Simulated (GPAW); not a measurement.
Consider diamond-type (Si)1-x(Ge)x, x = 0.875.

```xyz
16
Lattice="0.0000 5.6296 5.6296 5.6296 0.0000 5.6296 5.6296 5.6296 0.0000" Properties=species:S:1:pos:R:3 pbc="T T T"
Ge    0.0081    0.0110    0.0070
Ge    1.4160    1.4167    1.4197
Ge    8.4378    2.8187    5.6217
Ge    4.2327    4.2122    1.4125
Ge    8.4394    5.6223    2.8218
Ge    4.2350    1.4185    4.2078
Si    5.6126    8.4266    8.4214
Ge    6.9855    4.2033    4.2031
Ge   11.2447    8.4505    8.4367
Ge    1.3948    4.2306    4.2123
Ge    2.8246    5.6313    2.8217
Ge    4.2450    7.0211    4.2471
Ge    2.8006    2.8182    5.6142
Ge    4.2223    4.2401    7.0086
Si    5.6343    5.6174    5.6265
Ge    7.0125    7.0263    7.0318
```

Absorber: atom 7, with 2 Ge at 2.41 Å and 2 Ge at 2.42 Å (tetrahedral). Method: GPAW, LDA, excited-electron core hole (neutral cell), 16-atom cell with 8.0 Å between holes, 4×4×4 k points, dipole transitions, Gaussian full width 0.9 eV up to 4 eV, rising linearly to 3.5 eV at 25 eV.

Where do the maxima of the Si K edge fall?

Main maxima up to 24 eV above the zero (height): 0.7 eV (1.57), 3.2 eV (2.20), 6.3 eV (1.31), 8.8 eV (1.14) and 20.1 eV (0.78). A K edge sees empty p states on the absorber. The total-energy difference is 1843.71 eV. One term is added: -14.86 eV, since the hole is spin-paired here and a spin-polarised one costs that much less in the free atom (computed apart). The photon energy is then 1828.85 eV. The tabulated edge of the element is 1839 eV. The functional leaves an error in such absolute values: in the free atom LDA prices this hole 7.8 eV below PBE (computed apart), and PBE is itself good to a few eV.

The Si K spectrum (energy from the lowest empty level; intensity scaled to a mean of 1 over the first 20 eV):

```
E (eV)  isotropic  ε ∥ x  ε ∥ y
 -2.00       0.00   0.00   0.00
 -1.25       0.00   0.00   0.00
 -0.50       0.07   0.08   0.07
  0.25       1.17   1.20   1.15
  1.00       1.53   1.55   1.51
  1.75       1.25   1.21   1.26
  2.50       1.30   1.24   1.32
  3.25       2.20   2.14   2.23
  4.00       1.55   1.57   1.54
  4.75       0.88   0.90   0.86
  5.50       0.98   0.97   0.99
  6.25       1.31   1.33   1.30
  7.00       0.93   0.96   0.91
  7.75       0.88   0.88   0.88
  8.50       1.12   1.12   1.12
  9.25       1.10   1.10   1.10
 10.00       1.04   1.04   1.04
 10.75       1.03   1.02   1.04
 11.50       0.98   0.96   0.99
 12.25       0.89   0.86   0.90
 13.00       0.75   0.73   0.75
 13.75       0.59   0.59   0.59
 14.50       0.51   0.50   0.51
 15.25       0.53   0.50   0.54
 16.00       0.62   0.59   0.64
 16.75       0.72   0.71   0.73
 17.50       0.78   0.79   0.77
 18.25       0.77   0.80   0.75
 19.00       0.76   0.78   0.75
 19.75       0.77   0.79   0.77
 20.50       0.77   0.79   0.77
 21.25       0.74   0.76   0.73
 22.00       0.71   0.72   0.70
 22.75       0.71   0.72   0.70
 23.50       0.75   0.76   0.75
 24.25       0.81   0.81   0.81
 25.00       0.85   0.84   0.85
 25.75       0.85   0.85   0.85
 26.50       0.83   0.82   0.83
```

The cell shows no gap over 0.35 eV; the host's own band filling, the defect's levels or the functional may be the cause. The mesh is coarse (0.24 Å⁻¹ between points), so small maxima may be mesh ripples.

Wall times of the underlying runs (GPAW, LDA, SiGe7, 16 atoms, k-mesh 3×3×3, cutoff 400 eV), all on 4 MPI ranks of Arm Neoverse V2, shared host:

| run | spectrum's k-mesh | empty bands | core hole | wall time |
| --- | --- | --- | --- | --- |
| SCF | – | – | – | 31 s |
| core-level spectrum | 4×4×4 | 183 | XCH | 5.4 min |

[Banner, clock and machine lines of the logs are left out without a mark of their own.]

[Logs are printed without paths, hosts, clocks, repeated set-up lines and the standing remarks that a program may print on its own settings, such as how far it seeks lower states.]

[Hosts, paths, dates, database ids (printed as entryN), source tags and the programs' standing remarks are cut or masked in the printed files.]

[Lists of maxima count a maximum above −3 eV only where it reaches 4 % of the highest in the window and stands out from its surroundings by 2 % of it (1.5 % where it reaches 55 %); shoulders and weaker maxima are passed over, and of the rest the first, up to two pre-edge ones and the few strongest are named.]
